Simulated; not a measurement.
**What other settings do to the phonons of GeN (built on the sites of a database entry of SnAs)**

Which inputs matter for the phonons of GeN (built on the sites of a database entry of SnAs), and which break the run?

Method: DFT RPBE, scalar-relativistic, plane waves, PAW.

Report form: the programs' logs are mostly left out.

The structure was built from a prototype and need not be the compound's stable phase.

**1. The starting structure**

Symmetry: Fm-3m, No. 225, cubic system. Conventional cell: a = 4.520 Å, b = 4.520 Å, c = 4.520 Å, α = 90.00°, β = 90.00°, γ = 90.00°. Ge has 6 N at 2.26 Å nearest. N has 6 Ge at 2.26 Å nearest. Farther neighbours and most contacts between anions are not listed.

Structure file:

```
Ge N
1.0
     0.00000    2.26003    2.26003
     2.26003    0.00000    2.26003
     2.26003    2.26003    0.00000
Ge N
1 1
Direct
  0.00000 0.00000 0.00000
  0.50000 0.50000 0.50000
```

**2. Modes at Γ**

The cell comes from relaxations at this level that are not shown. The zone centre comes first: it holds the modes that light can see, as far as symmetry allows. No field response is asked, since the mesh shows no gap.

input.yaml

```yaml
crystal:
  lattice:
    - [0.0, 2.2600334388, 2.2600334388]
    - [2.2600334388, 0.0, 2.2600334388]
    - [2.2600334388, 2.2600334388, 0.0]
  atoms:
    - { symbol: Ge, position: [0.0, 0.0, 0.0] }
    - { symbol: "N", position: [0.5, 0.5, 0.5] }
kpoints:
  mp_grid: { grid: [16, 16, 16] }
hamiltonian:
  xc: rpbe
scf:
  occupations: { method: methfessel_paxton, width: 0.15 }
output:
  eigenvalues: true
phonons:
  method: dfpt
```

Command:

```console
$ dft run input.yaml --threads 4 --pin off --max-ram 7168MiB --backend cpu --events-out ev --progress --plain --runs-dir out
```

The job ended after 9.8 s (4 threads of Arm Neoverse V1, shared host; peak memory 0.62 GiB).

Numbers from this step:

| Item | Value |
| --- | --- |
| volume per atom | 11.54 Å³ |
| gap on the k-mesh | 0 eV |
| sum-rule residual before enforcement | 6.11e-5 eV/Å² |
| point group | m-3m |
| highest optical mode at the zone centre (no LO-TO term) | -214.9 cm⁻¹ |
| lowest optical zone-centre mode | -214.9 cm⁻¹ |

Patterns of degenerate modes are one choice out of their space. Modes at Γ, with each element's share of the kinetic energy (negative means imaginary):

| mode | frequency (cm⁻¹) | symmetry | Ge % | N % |
| --- | --- | --- | --- | --- |
| 1 | -214.9 | T1u | 16 | 84 |
| 2 | -214.9 | T1u | 16 | 84 |
| 3 | -214.9 | T1u | 16 | 84 |
| 4 | 0.0 | acoustic | 84 | 16 |
| 5 | 0.0 | acoustic | 84 | 16 |
| 6 | 0.0 | acoustic | 84 | 16 |

Displacements in mode 3 (-214.9 cm⁻¹), the largest set to 1:
```
Ge1  0.00  0.00 -0.19
N2   0.00  0.00  1.00
```

Before it was imposed, the acoustic sum rule was missed by 6.1e-5 eV/Å². Small misses are needed for a sound result but don't prove that mesh and cutoff are converged. The lowest optical mode is imaginary, 214.9i cm⁻¹, so the energy falls along it.

**3. Response at finite wavevector**

Stability and thermal properties need the whole zone. Linear response on a 4×4×4 q mesh gives force constants as far as a supercell of that size would.

Edit input.yaml of step 2 so:

```diff
@@ -18 +18,8 @@
   method: dfpt
+  qmesh: [4, 4, 4]
+  temperatures: { t_max: 1000, t_step: 50 }
+  qpath:
+    path:
+      - [[0.0, 0.0, 0.0], [0.5, 0.0, 0.5], [0.625, 0.25, 0.625]]
+      - [[0.375, 0.375, 0.75], [0.0, 0.0, 0.0], [0.5, 0.5, 0.5], [0.5, 0.25, 0.75], [0.5, 0.0, 0.5]]
+    npoints: 10
```

The job ended after 5.2 min (4 threads; peak memory 3.4 GiB).

This step gave:

| Item | Value |
| --- | --- |
| sum-rule residual before enforcement | 5.40e-5 eV/Å² |
| lowest frequency on the path | -374.6 cm⁻¹ |
| highest frequency on the path or at a solved wavevector | 339 cm⁻¹ |
| lowest mode on the q mesh (acoustic modes at Γ apart) | -367.4 cm⁻¹ |

Frequencies (cm⁻¹) solved at each irreducible wavevector; negative means imaginary. Frequencies by wavevector, by row:

| q in reciprocal lattice units | star | mode 1 | mode 2 | mode 3 | mode 4 | mode 5 | mode 6 |
| --- | --- | --- | --- | --- | --- | --- | --- |
| 0 0 0 | 1 | -214.9 | -214.9 | -214.9 | 0 | 0 | 0 |
| 0 0 0.25 | 8 | -367.4 | 16.9 | 16.9 | 149.2 | 149.2 | 206.8 |
| 0 0 -0.5 | 4 | -333.2 | 103.3 | 103.3 | 280 | 280 | 301.6 |
| 0 0.25 0.25 | 6 | -190.3 | -190.3 | 137.7 | 137.7 | 156.1 | 298.3 |
| 0 0.25 -0.5 | 24 | -239.6 | 63.5 | 94.2 | 190.3 | 238.3 | 286.1 |
| 0 0.25 -0.25 | 12 | -171.8 | -148.3 | 90.8 | 211.2 | 253.1 | 302.4 |
| 0 -0.5 -0.5 | 3 | -174.1 | -174.1 | 99.4 | 186.5 | 186.5 | 325.2 |
| 0.25 -0.5 -0.25 | 6 | -98.3 | -98.3 | 169.9 | 191.6 | 256.5 | 256.5 |

Symmetry leaves 8 wavevectors to solve. The lowest mode among them, the acoustic zeros apart, lies at q = (0, 0, 0.25) and is imaginary, 367.4i cm⁻¹, so the energy falls along it. Between them the interpolated path dips to 375i cm⁻¹.

**4. Test: a larger cell**

The change under test: a larger cell. A larger cell should soften most modes. Against the base run the input also has a 2×2×2 q mesh and a cap on SCF iterations.

Edit input.yaml of step 3 so:

```diff
@@ -2,5 +2,5 @@
   lattice:
-    - [0.0, 2.2600334388, 2.2600334388]
-    - [2.2600334388, 0.0, 2.2600334388]
-    - [2.2600334388, 2.2600334388, 0.0]
+    - [0.0, 2.3956354451, 2.3956354451]
+    - [2.3956354451, 0.0, 2.3956354451]
+    - [2.3956354451, 2.3956354451, 0.0]
   atoms:
@@ -14,2 +14,3 @@
   occupations: { method: methfessel_paxton, width: 0.15 }
+  max_iter: 90
 output:
@@ -18,3 +19,3 @@
   method: dfpt
-  qmesh: [4, 4, 4]
+  qmesh: [2, 2, 2]
   temperatures: { t_max: 1000, t_step: 50 }
```

It took 53 s on 4 threads; peak memory 1.3 GiB.

The run finished. A setting was moved off its sound value on purpose, so it serves as a test and not as the result.

The fault put into the input: a cell 6 % too long on each side.

**5. Test: Fermi-Dirac smearing 0.025 eV**

The change under test: Fermi-Dirac smearing 0.025 eV. Smearing changes how the states near the Fermi level or the gap screen a displacement. Against the base run the input also has a 2×2×2 q mesh.

input.yaml, the sections that differ from step 4:

```yaml
crystal:
  lattice:
    - [0.0, 2.2600334388, 2.2600334388]
    - [2.2600334388, 0.0, 2.2600334388]
    - [2.2600334388, 2.2600334388, 0.0]
  atoms:
    - { symbol: Ge, position: [0.0, 0.0, 0.0] }
    - { symbol: "N", position: [0.5, 0.5, 0.5] }
scf:
  occupations: { method: fermi_dirac, width: 0.025 }
# kpoints, hamiltonian, output, phonons: as in step 4
```

Wall time 49 s (4 threads); peak memory 1.2 GiB.

Numbers from this step:

* sum-rule residual before enforcement: 9.18e-5 eV/Å²
* lowest frequency on the path: -331.6 cm⁻¹
* highest frequency on the path or at a solved wavevector: 325.3 cm⁻¹
* highest optical mode at the zone centre (no LO-TO term): -215.5 cm⁻¹
* lowest optical zone-centre mode: -215.5 cm⁻¹
* lowest mode on the q mesh (acoustic modes at Γ apart): -331.6 cm⁻¹

Frequencies (cm⁻¹) solved at each irreducible wavevector; negative means imaginary. Frequencies by wavevector, by row:

| q in reciprocal lattice units | star | mode 1 | mode 2 | mode 3 | mode 4 | mode 5 | mode 6 |
| --- | --- | --- | --- | --- | --- | --- | --- |
| 0 0 0 | 1 | -215.5 | -215.5 | -215.5 | 0 | 0 | 0 |
| 0 0 -0.5 | 4 | -331.6 | 103.5 | 103.5 | 281.6 | 281.6 | 301.4 |
| 0 -0.5 -0.5 | 3 | -165.9 | -165.9 | 100.3 | 190.1 | 190.1 | 325.3 |

Patterns of degenerate modes are one choice out of their space. The modes at Γ (shares of kinetic energy by element, %) (negative means imaginary):

| mode | frequency (cm⁻¹) | symmetry | Ge % | N % |
| --- | --- | --- | --- | --- |
| 1 | -215.5 | T1u | 16 | 84 |
| 2 | -215.5 | T1u | 16 | 84 |
| 3 | -215.5 | T1u | 16 | 84 |
| 4 | 0.0 | acoustic | 84 | 16 |
| 5 | 0.0 | acoustic | 84 | 16 |
| 6 | 0.0 | acoustic | 84 | 16 |

With Fermi-Dirac smearing 0.025 eV the modes at Γ move by up to 0.5 cm⁻¹.

**6. Summary of results**

```yaml
highest_optical_mode_at_the_zone_centre_no_lo_to_term_base: -215 cm⁻¹
lowest_optical_zone_centre_mode_base: -215 cm⁻¹
highest_optical_mode_at_the_zone_centre_no_lo_to_term_fermi_dirac_smearing_0p025_ev: -215 cm⁻¹
lowest_optical_zone_centre_mode_fermi_dirac_smearing_0p025_ev: -215 cm⁻¹
```

**Reading.** Of the tests that ran, the largest move (63.6 cm⁻¹) comes with a larger cell. With a larger cell the modes at Γ move by up to 63.6 cm⁻¹, and the result is not to be trusted. With Fermi-Dirac smearing 0.025 eV the modes at Γ move by up to 0.5 cm⁻¹. The base run itself has imaginary modes: it ran to its end, but the structure is not a minimum. With no gap, or one that is small against the smearing, the frequencies hang on the k mesh and the smearing, most of all near Kohn anomalies. The phonon runs are without spin polarisation, although the cell has an odd electron count. The starting cell was built on a prototype and not taken from a measurement, so the phase need not exist. These are harmonic frequencies at zero temperature: anharmonic shifts, linewidths and thermal expansion are left out.

[Logs are printed without paths, hosts, clocks, repeated set-up lines and the standing remarks that a program may print on its own settings, such as how far it seeks lower states.]

[Hosts, paths, dates, database ids (printed as entryN), source tags and the programs' standing remarks are cut or masked in the printed files.]
